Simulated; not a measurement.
Records of electronic-structure calculations.

```cif
data_zr2cf2
_symmetry_space_group_name_H-M 'P 1'
_symmetry_Int_Tables_number 1
_cell_length_a 3.2867
_cell_length_b 3.2867
_cell_length_c 30.2450
_cell_angle_alpha 90.000
_cell_angle_beta 90.000
_cell_angle_gamma 120.000
_cell_volume 282.95
loop_
_atom_site_label
_atom_site_type_symbol
_atom_site_fract_x
_atom_site_fract_y
_atom_site_fract_z
_atom_site_occupancy
F1 F 0.33333 0.66667 0.28104 1
Zr2 Zr 0.66667 0.33333 0.32516 1
C3 C 0.00000 0.00000 0.36585 1
Zr4 Zr 0.33333 0.66667 0.40656 1
F5 F 0.66667 0.33333 0.45061 1
F6 F 0.66667 0.33333 0.54939 1
Zr7 Zr 0.00000 0.00000 0.59344 1
C8 C 0.33333 0.66667 0.63415 1
Zr9 Zr 0.66667 0.33333 0.67484 1
F10 F 0.00000 0.00000 0.71896 1
_calc_subject 'Simulated STM of Zr2CF2 MXene, 2 layers, AB'
_calc_method 'plane-wave DFT, PBE-D4, built-in PAW; Tersoff-Hamann images (and 1 further level or step)'
_calc_program 'unnamed code'
_calc_settings_of_one_run 'cutoff 600 eV, 24×24×1 k-mesh, Fermi-Dirac occupations, smearing width 0.05 eV, surface Zr2CF2 MXene, 2 layers, AB, biases (-1, -1.5, -2.5, 1, 1.5, 2.5) V, heights (3, 4.5) Å'
_calc_cost '4 runs, 13 min in all on 2 threads of Arm Neoverse N1, shared host (the runs of this entry)'
_calc_notes 'The program’s warnings: published levels not confirmed and xc potential rough in thin density. The main runs have no spin polarisation; a magnetic state could lie lower and would change these results. Spin-orbit coupling is left out. The MXene’s terminations sit over the metal atoms of its far layer; the site over carbon or nitrogen, which some compounds prefer, was not run.'
_calc_work_function '3.96 eV'
_calc_filled_states_sample_bias_minus_1_v_setpoint_the_mean_density_at_3_a 'corrugation 0.36 Å, highest over F'
_calc_filled_states_sample_bias_minus_1_v_setpoint_the_mean_density_at_4p5_a 'corrugation 0.13 Å, highest over F'
_calc_filled_states_sample_bias_minus_1p5_v_setpoint_the_mean_density_at_3_a 'corrugation 0.37 Å, highest over F'
_calc_filled_states_sample_bias_minus_1p5_v_setpoint_the_mean_density_at_4p5_a 'corrugation 0.14 Å, highest over F'
_calc_filled_states_sample_bias_minus_2p5_v_setpoint_the_mean_density_at_3_a 'corrugation 0.36 Å, highest over F'
_calc_filled_states_sample_bias_minus_2p5_v_setpoint_the_mean_density_at_4p5_a 'corrugation 0.15 Å, highest over F'
_calc_empty_states_sample_bias_plus_1_v_setpoint_the_mean_density_at_3_a 'corrugation 0.42 Å, highest over F'
_calc_empty_states_sample_bias_plus_1_v_setpoint_the_mean_density_at_4p5_a 'corrugation 0.090 Å, highest over F'
_calc_empty_states_sample_bias_plus_1p5_v_setpoint_the_mean_density_at_3_a 'corrugation 0.39 Å, highest over F'
_calc_empty_states_sample_bias_plus_1p5_v_setpoint_the_mean_density_at_4p5_a 'corrugation 0.091 Å, highest over F'
_calc_empty_states_sample_bias_plus_2p5_v_setpoint_the_mean_density_at_3_a 'corrugation 0.017 Å, highest over Zr'
_calc_empty_states_sample_bias_plus_2p5_v_setpoint_the_mean_density_at_4p5_a 'corrugation 0.011 Å, highest over Zr'
```

[Logs are printed without paths, hosts, clocks, repeated set-up lines and the standing remarks that a program may print on its own settings, such as how far it seeks lower states.]

[Hosts, paths, dates, database ids (printed as entryN), source tags and the programs' standing remarks are cut or masked in the printed files.]
